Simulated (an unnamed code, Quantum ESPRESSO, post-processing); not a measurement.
# honeycomb AlAs, 1 layer in an electric field, part 5 of 6

Wanted: polarisability and gap of honeycomb AlAs, 1 layer against a perpendicular field.

Quantum ESPRESSO 7.5; plane-wave DFT, LDA, GBRV ultrasoft pseudopotentials; geometry and cross-check by the unnamed code with PAW datasets.

So far. Step 11 (Ground state: field 0.3 V/Å): The dipole goes from 0.0630 to 0.1402 e Å, 0.2575 e Å per V/Å. Step 12 (Potential by pp.x): The slope in the vacuum is 0.300 eV/Å for an applied 0.30 V/Å, as it should be.

### 13. Band structure: field 0.3 V/Å

f3.bands.in reads:

```
&control
  prefix = 'f3.bands'
  outdir = './out'
  pseudo_dir = './pseudo'
  calculation = 'bands'
  tefield = .true.
  dipfield = .true.
/
&system
  ibrav = 0
  nat = 2
  ntyp = 2
  ecutwfc = 40
  ecutrho = 200
  occupations = 'smearing'
  smearing = 'fd'
  degauss = 0.004
  edir = 3
  emaxpos = 0.97
  eopreg = 0.04
  eamp = 0.00583407
  nbnd = 10
/
&electrons
  conv_thr = 1e-07
  mixing_beta = 0.4
  electron_maxstep = 120
  mixing_mode = 'local-TF'
/
ATOMIC_SPECIES
  As  74.9216  as_lda_v1.uspp.F.UPF
  Al  26.9815  al_lda_v1.uspp.F.UPF
CELL_PARAMETERS angstrom
  4.05696302590890 0.00000000000000 0.00000000000000
  -2.02848151295445 3.51343304265129 -0.00000000000000
  0.00000000000000 -0.00000000000000 17.50000000000000
ATOMIC_POSITIONS crystal
  As  0.666666666667 0.333333333333 0.487271288461
  Al  0.333333333333 0.666666666667 0.512728711539
K_POINTS crystal_b
4
  0.0000000000 0.0000000000 0.0000000000 14
  0.5000000000 0.0000000000 0.0000000000 14
  0.3333333333 0.3333333333 0.0000000000 14
  0.0000000000 0.0000000000 0.0000000000 1
```

On the command line:

```sh
> cp -r out/f3.save out/f3.bands.save
> cp out/f3.xml out/f3.bands.xml
> OMP_NUM_THREADS=1 mpirun -n 4 pw.x -nk 4 -in f3.bands.in > f3.bands.out
```

Numbers of over 12 decimals in the logs are rounded to 6 here.

The log of the run:

```text
[banner, memory and clock lines left out]
Program PWSCF v.7.5 starts
[citation notice left out]

[...]
bravais-lattice index     =            0
     lattice parameter (alat)  =       7.6665  a.u.
     unit-cell volume          =    1683.3227 (a.u.)^3
     number of atoms/cell      =            2
     number of atomic types    =            2
     number of electrons       =         8.00
     number of Kohn-Sham states=           10
     kinetic-energy cutoff     =      40.0000  Ry
     charge density cutoff     =     200.0000  Ry
     Exchange-correlation= SLA  PZ   NOGX NOGC
                           (   1   1   0   0   0   0   0)

[...]
PseudoPot. # 1 for As read from file:
     ./pseudo/as_lda_v1.uspp.F.UPF
     Pseudo is Ultrasoft + core correction, Zval =  5.0
     Generated by new atomic code, or converted to UPF format
     Using radial grid of  875 points,  6 beta functions with:
                l(1) =   0
                l(2) =   0
                l(3) =   1
                l(4) =   1
                l(5) =   2
                l(6) =   2
     Q(r) pseudized with  8 coefficients,  rinner =    1.300   1.300   1.300
                                                       1.300   1.300

     PseudoPot. # 2 for Al read from file:
     ./pseudo/al_lda_v1.uspp.F.UPF
     Pseudo is Ultrasoft + core correction, Zval =  3.0
     Generated by new atomic code, or converted to UPF format
     Using radial grid of  893 points,  3 beta functions with:
                l(1) =   0
                l(2) =   1
                l(3) =   2
     Q(r) pseudized with  8 coefficients,  rinner =    0.900   0.900   0.900
                                                       0.900   0.900

     atomic species   valence    mass     pseudopotential
     As                5.00    74.92160     As( 1.00)
     Al                3.00    26.98150     Al( 1.00)

     No symmetry found

[...]
number of k points=    43  Fermi-Dirac smearing, width (Ry)=  0.0040
[...]
Dense  grid:    80393 G-vectors     FFT dimensions: (  36,  36, 150)

     Smooth grid:    57649 G-vectors     FFT dimensions: (  32,  32, 135)

     The potential is recalculated from file :
     ./out/f3.bands.save/charge-density

     negative rho (up, down):  2.860E-04 0.000E+00

     Adding external electric field

     Computed dipole along edir(3) :
        Dipole                0.2649 Ry au,          0.6734 Debye
        Dipole field          0.0020 Ry au,

        E field amplitude [Ha a.u.]:  5.8341E-03
        Potential amp.        0.2449 Ry
        Total length         31.7474 bohr

     Starting wfcs are    8 randomized atomic wfcs +    2 random wfcs

     Band Structure Calculation
     Davidson diagonalization with overlap

     ethr =  1.25E-09,  avg # of iterations = 58.4

     End of band structure calculation

          k = 0.0000 0.0000 0.0000 (  7237 PWs)   bands (ev):

   -14.4783  -5.5999  -4.1250  -4.1250  -2.0217   0.3087   1.0410   1.1267
     1.1267   1.8757

          k = 0.0357 0.0206 0.0000 (  7237 PWs)   bands (ev):

   -14.4682  -5.5937  -4.2535  -4.1444  -1.9040   0.3292   1.0504   1.1036
     1.1726   1.8894

[...]
```

On 4 MPI ranks of Intel Xeon 6975P-C (Granite Rapids), shared host.

Band numbers count within the set of bands kept for display. Electronic bands along the path, in eV, zero at the highest filled level of the SCF mesh; v1 is the highest filled band, c1 the lowest empty one:

| point | v3 | v2 | v1 | c1 | c2 | c3 | c4 |
| --- | --- | --- | --- | --- | --- | --- | --- |
| Γ | -2.05 | -0.58 | -0.58 | 1.52 | 3.86 | 4.59 | 4.67 |
| halfway | -3.42 | -1.35 | -1.21 | 2.60 | 3.70 | 4.99 | 5.59 |
| M | -5.16 | -1.67 | -0.37 | 1.96 | 2.43 | 6.39 | 6.88 |
| halfway | -5.06 | -2.57 | -0.20 | 2.17 | 3.77 | 5.80 | 6.81 |
| K | -4.97 | -3.25 | 0.00 | 2.13 | 4.99 | 6.15 | 6.80 |
| halfway | -3.73 | -1.75 | -1.16 | 3.19 | 4.28 | 4.47 | 5.33 |
| Γ | -2.05 | -0.58 | -0.58 | 1.52 | 3.86 | 4.59 | 4.67 |

The electronic bands as a text plot (rows in eV, shown from -5.2 to 5.4 only):

```
    5.2 |+   +++++++++++              +++++++++++   ++++   ++   +
    4.8 |++++++++++                            +++++    +++++++++
    4.3 |                           ++             +++++++++++
    3.9 |+++++++++++               +                       ++++++
    3.4 |           +++           +
    3.0 |              +        ++               ++++++++
    2.6 |     +++++++++ ++++++++              +++        ++++
    2.1 |  +++         +++++++++++++++++++++++               +
    1.7 |++                                                   +++
    1.2 |
    0.8 |
    0.4 |
   -0.1 |                       ***************
   -0.5 |*****          ********               ****          ****
   -1.0 |  ** *****  ***                           ***   *****
   -1.4 |    *************                            *******
   -1.9 |*****            *******                  ***       ****
   -2.3 |     **                 **              **      ****
   -2.7 |       *                  ***        ***       *
   -3.2 |        **                   ********        **
   -3.6 |          **                               **
   -4.1 |            **                            *
   -4.5 |              *                       ****
   -4.9 |               ***********************
         Γ                   M           K                      Γ
```

Upper empty bands that drop with the field can be states of the vacuum, held by the sawtooth; they depend on the cell's width.

Along this path the valence top lies at K and the conduction bottom at Γ.

### 14. Valence density

plot_num = 0 writes the valence density.

f0.rho.in reads:

```
&inputpp
  prefix = 'f0'
  outdir = './out'
  filplot = 'f0.rho.dat'
  plot_num = 0
/
```

On the command line:

```sh
> OMP_NUM_THREADS=1 mpirun -n 4 pp.x -in f0.rho.in > f0.rho.out
```

The log of the run:

```text
[banner, memory and clock lines left out]
Program POST-PROC v.7.5 starts

          URL

     ./out/f0.save/

     IMPORTANT: XC functional enforced from input :
     Exchange-correlation= PZ
                           (   1   1   0   0   0   0   0)
     Any further DFT definition will be discarded
     Please, verify this is what you really want

     negative rho (up, down):  2.867E-04 0.000E+00

     Adding external electric field

     Computed dipole along edir(3) :
        Dipole                0.1190 Ry au,          0.3024 Debye
        Dipole field          0.0009 Ry au,

        Potential amp.       -0.0564 Ry
        Total length         31.7474 bohr

     Calling punch_plot, plot_num =   0
     Writing data to file  f0.rho.dat
     Message from routine chdens:
     namelist plot not found or invalid, exiting
```

This step gave:

| Item | Value |
| --- | --- |
| electrons by integration | 8.000 e |

Mean over planes. Table of valence density, planar mean by z:

| z (Å) | valence density, planar mean (e/Å³) |
| --- | --- |
| 4 | 5.7e-6 |
| 5 | 1.0e-4 |
| 6 | 0.00176 |
| 7 | 0.0267 |
| 8 | 0.207 |
| 9 | 0.262 |
| 10 | 0.0691 |
| 11 | 0.00704 |
| 12 | 5.4e-4 |
| 13 | 3.7e-5 |
| 14 | 2.2e-6 |

Valence density in the ca plane at fractional y = 0.333, with atoms of As within 0.2 Å of it. It is the smooth field of the valence electrons, not physical close to the nuclei.

Ten steps, logarithmic in the rise over the least value, from '0' (0.0 e/Å³) to '9' (1.2 e/Å³), each cell a mean:
```
00000000000000001245777754210000000000000000
00000000000000001357888864310000000000000000
00000000000000001368797875310000000000000000
00000000000000001368797875310000000000000000
00000000000000001357878864310000000000000000
00000000000000001246788754210000000000000000
00000000000000000134566653210000000000000000
00000000000000000123455543210000000000000000
00000000000000000123455543210000000000000000
00000000000000000134566653210000000000000000
```
Columns run along c (17.5 Å), rows up along a (4.1 Å). Atoms in or near the plane, at fractional coordinates: As at (0.49, 0.67).

The density integrates to 8.000 electrons, as the 8 of the input ask.

### 15. Density by pp.x

f2.rho.in reads:

```
&inputpp
  prefix = 'f2'
  outdir = './out'
  filplot = 'f2.rho.dat'
  plot_num = 0
/
```

On the command line:

```sh
> OMP_NUM_THREADS=1 mpirun -n 4 pp.x -in f2.rho.in > f2.rho.out
```

Hardware: 4 MPI ranks.

### 16. Charge moved by a field of 0.2 V/Å

Read from the output:

```
largest charge moved across a plane : 0.001099 e/Å²
dipole step                         : -0.6531 eV
```

Planar mean against z:

z (Å), planar mean (e/Å³) and a bar from the least value:
```
      2.5    0.00000 ###############
      3.0    0.00000 ###############
      3.5    0.00000 ###############
      4.0    0.00000 ###############
      4.5    0.00001 ###############
      5.0    0.00002 ###############
      5.5    0.00005 ################
      6.0    0.00014 ##################
      6.5    0.00032 ######################
      7.0    0.00059 ###########################
      7.5    0.00071 ##############################
      8.0    0.00027 #####################
      8.5   -0.00001 ###############
      9.0    0.00011 #################
      9.5   -0.00030 #########
     10.0   -0.00072 
     10.5   -0.00060 ##
     11.0   -0.00034 ########
     11.5   -0.00016 ############
     12.0   -0.00006 ##############
     12.5   -0.00002 ###############
     13.0   -0.00001 ###############
     13.5    0.00000 ###############
     14.0    0.00000 ###############
     14.5    0.00000 ###############
     15.0    0.00000 ###############
```

The running integral, electrons below z by z:

| z (Å) | running integral, electrons below z (e/Å²) |
| --- | --- |
| 3.0 | 8.2e-8 |
| 3.5 | 2.7e-7 |
| 4.0 | 9.1e-7 |
| 4.5 | 3.0e-6 |
| 5.0 | 9.3e-6 |
| 5.5 | 2.8e-5 |
| 6.0 | 7.9e-5 |
| 6.5 | 2.0e-4 |
| 7.0 | 4.4e-4 |
| 7.5 | 7.9e-4 |
| 8.0 | 0.00103 |
| 8.5 | 0.00106 |
| 9.0 | 0.00108 |
| 9.5 | 0.00104 |
| 10.0 | 7.4e-4 |
| 10.5 | 4.0e-4 |
| 11.0 | 1.8e-4 |
| 11.5 | 7.3e-5 |
| 12.0 | 2.6e-5 |
| 12.5 | 8.9e-6 |
| 13.0 | 2.8e-6 |
| 13.5 | 8.7e-7 |
| 14.0 | 2.6e-7 |
| 14.5 | 7.6e-8 |

### 17. Polarisability from the dipole between 0 and 0.1 V/A

Numbers from this step:

| Item | Value |
| --- | --- |
| change of slope in the vacuum | 0.09999 eV/Å |
| polarisability a cell | 3.706 Å³ |
| sheet polarisability 4πα/A | 3.267 Å |

Change of the potential energy, second field less first against z:

z (Å), change of the potential energy, second field less first (eV) and a bar from the least value:
```
        0     -0.361 ######
        1     -0.616 
        2     -0.516 ###
        3     -0.416 #####
        4     -0.316 ########
        5     -0.217 ##########
        6     -0.119 #############
        7     -0.037 ###############
        8     -0.004 ###############
        9      0.001 ################
       10      0.009 ################
       11      0.067 #################
       12      0.158 ####################
       13      0.257 ######################
       14      0.357 #########################
       15      0.457 ###########################
       16      0.557 ##############################
       17      0.572 ##############################
```

### 18. Dipole against field

The dipole along the normal, dipole moment by applied field:

| applied field (V/Å) | dipole along the normal, dipole moment (e·Å) |
| --- | --- |
| 0.000 | 0.0630 |
| 0.100 | 0.0887 |
| 0.200 | 0.114 |
| 0.300 | 0.140 |

### 19. Cross-check with the unnamed code: field 0.1 V/Å

A second code with its own PAW datasets, on the same atoms.

Level of this step: plane-wave DFT, PBE, unnamed-code PAW (unnamed code).

input.yaml reads:

```yaml
crystal:
  lattice:
    - [4.0569630259, 0.0, 0.0]
    - [-2.028481513, 3.5134330427, 0.0]
    - [0.0, 0.0, 17.5]
  atoms:
    - { symbol: As, position: [0.6666666667, 0.3333333333, 0.4872712885] }
    - { symbol: Al, position: [0.3333333333, 0.6666666667, 0.5127287115] }
kpoints:
  mp_grid: { grid: [12, 12, 1] }
hamiltonian:
  xc: pbe
scf:
  occupations: { method: fermi_dirac, width: 0.054 }
  convergence: { dr2_threshold: 1.0e-09 }
efield:
  axis: 3
  dipole_correction: true
  ramp_position: 0.97
  ramp_width: 0.04
  amplitude: 0.1
output:
  write_potential: true
  write_density: true
  volumetric_format: npy
```

On the command line:

```sh
> dft run input.yaml --threads 4 --pin off --max-ram 8192MiB --backend cpu --events-out ev --progress --plain --runs-dir out
```

The log of the run:

```text
[...]
Crystal: 2 atoms, lattice volume = 249.443 Å³
Basis set: ecut = 420 eV, 4895 PW (Γ)
Bands: 13, of which v1, the nominal top of the filled ones, is band 9 counted from 1 (8 counted from 0)
Symmetry: 6 space group operations
[...]
k-points: 19 of 144 (time reversal used)
[...]
SCF iter   1: F=—  HF=-5394.080712 eV  |F-HF|=—  |Δ(HF+E_count)|=         —  Δρ=1.84e-2  dr2=1.71e0  ethr=3.10e-3  p=0.025 e·Å  D=1.81e-2 V/Å  ΔV_dip=-0.32 eV  dr2_dipole=4.58e-2  V_vac-E_F(+/−)=6.42/5.14 eV  ⟨swp⟩=7.3  Hψ=1773  notcnv=0
[...]
SCF iter   9: F=-5393.615196 eV  HF=-5393.615196 eV  |F-HF|=1.29e-10  |Δ(HF+E_count)|=  6.11e-10  Δρ=2.18e-7  dr2=2.19e-10  ethr=5.56e-12  p=0.089 e·Å  D=6.43e-2 V/Å  ΔV_dip=-1.13 eV  dr2_dipole=1.81e-11  V_vac-E_F(+/−)=4.50/4.02 eV  ⟨swp⟩=5.4  Hψ=1050  notcnv=0
SCF 1 converged in 9 iterations: F = -5393.615196 eV  dr2 = 2.19e-10
[...]
WARN: The output density's exchange-correlation potential varies sharply where the density is thin. Do not read a vacuum level from v_tot or v_xc, or from such a field of the output density. On a cell that repeats whose density bears no net charge and no dipole along the vacuum's axis use v_es (v_loc + v_h of the components); under efield.dipole_correction with no amplitude use v_es + v_field, which holds any externa [...]
SCF converged after 9 iterations
Free energy (F): -5393.615196 eV
[...]
Internal energy: -5393.615196 eV  (E = F + TS)
E sigma→0 (E₀):  -5393.615196 eV
Fermi energy:    -2.205206 eV
Dipole field:    D = 0.064325 V/Å  (p = 0.088672 e·Å, saw-weighted, corrected)
Work function:   not extracted (applied field tilts the vacuum); planar V_es + V_field profile in the machine report
[...]
--- Band table (eV; the first three rows and the last of 19) ---
  k-point 0: bands = [... 5 lower, -13.9461, -5.1239, -3.6617, -3.6617, -1.3864, 0.7020, 1.6392, 1.6392]
  k-point 1: bands = [... 5 lower, -13.8911, -5.1041, -4.1925, -3.7604, -0.9243, 0.8077, 1.5476, 1.8821]
  k-point 2: bands = [... 5 lower, -13.7319, -5.4960, -4.6545, -4.0017, -0.4001, 0.8176, 1.8659, 2.2107]
  k-point 18: bands = [... 5 lower, -12.6781, -8.0109, -6.2858, -3.0936, -0.9258, 1.9505, 3.1821, 3.8440]
```

Run time: 2.4 s. Hardware: 4 threads; peak memory 0.49 GiB; 7.4 s of CPU time.

Numbers from this step:

| Quantity | Value |
| --- | --- |
| free energy | -5393.6152 eV |
| Fermi energy | -2.205 eV |
| gap by band count | 1.707 eV |
| dipole along the normal | 0.08867 e·Å |

At 0.1 V/Å the unnamed code's dipole is 0.0887 e Å against 0.0887 from pw.x, under another functional.

### 20. The same in the unnamed code: field -0.1 V/Å

input.yaml, as its differences from the input of step 19:

```diff
@@ -20,3 +20,3 @@
   ramp_width: 0.04
-  amplitude: 0.1
+  amplitude: -0.1
 output:
```

The log of the run:

```text
[...]
Crystal: 2 atoms, lattice volume = 249.443 Å³
Basis set: ecut = 420 eV, 4895 PW (Γ)
Bands: 13, of which v1, the nominal top of the filled ones, is band 9 counted from 1 (8 counted from 0)
Symmetry: 6 space group operations
[...]
k-points: 19 of 144 (time reversal used)
[...]
--- Band table (eV; the first three rows and the last of 19) ---
  k-point 0: bands = [... 5 lower, -13.9841, -5.1697, -3.6989, -3.6989, -1.4195, 0.4898, 1.6015, 1.6015]
  k-point 1: bands = [... 5 lower, -13.9291, -5.1512, -4.2264, -3.7976, -0.9648, 0.6038, 1.5017, 1.8065]
  k-point 2: bands = [... 5 lower, -13.7699, -5.5393, -4.6905, -4.0388, -0.4527, 0.6781, 1.7082, 2.0874]
  k-point 18: bands = [... 5 lower, -12.7170, -8.0473, -6.3222, -3.1278, -0.9881, 1.8781, 3.1651, 3.8388]
[key lines of the parts left out:]
SCF converged after 9 iterations
Free energy (F): -5393.602638 eV
Fermi energy:    -2.239270 eV
Dipole field:    D = 0.026753 V/Å  (p = 0.036880 e·Å, saw-weighted, corrected)
```

It took 2.3 s on 4 threads; peak memory 0.48 GiB.

Numbers from this step:

- free energy: -5393.6026 eV
- Fermi energy: -2.239 eV
- gap by band count: 1.708 eV
- dipole along the normal: 0.03688 e·Å

### 21. Dipole against field, the unnamed code

Table of dipole along the normal, dipole moment by applied field:

| applied field (V/Å) | dipole along the normal, dipole moment (e·Å) |
| --- | --- |
| -0.1000 | 0.0369 |
| 0.0000 | 0.0627 |
| 0.1000 | 0.0887 |

(Continued in part 6 of 6.)

[Logs are printed without paths, hosts, clocks, repeated set-up lines and the standing remarks that a program may print on its own settings, such as how far it seeks lower states.]

[Hosts, paths, dates, database ids (printed as entryN), source tags and the programs' standing remarks are cut or masked in the printed files.]

[Maps of the electrostatic potential energy from the unnamed code leave out the sawtooth potential of an applied field or a dipole correction, so their vacuum need not be flat; planar profiles and work functions include it.]
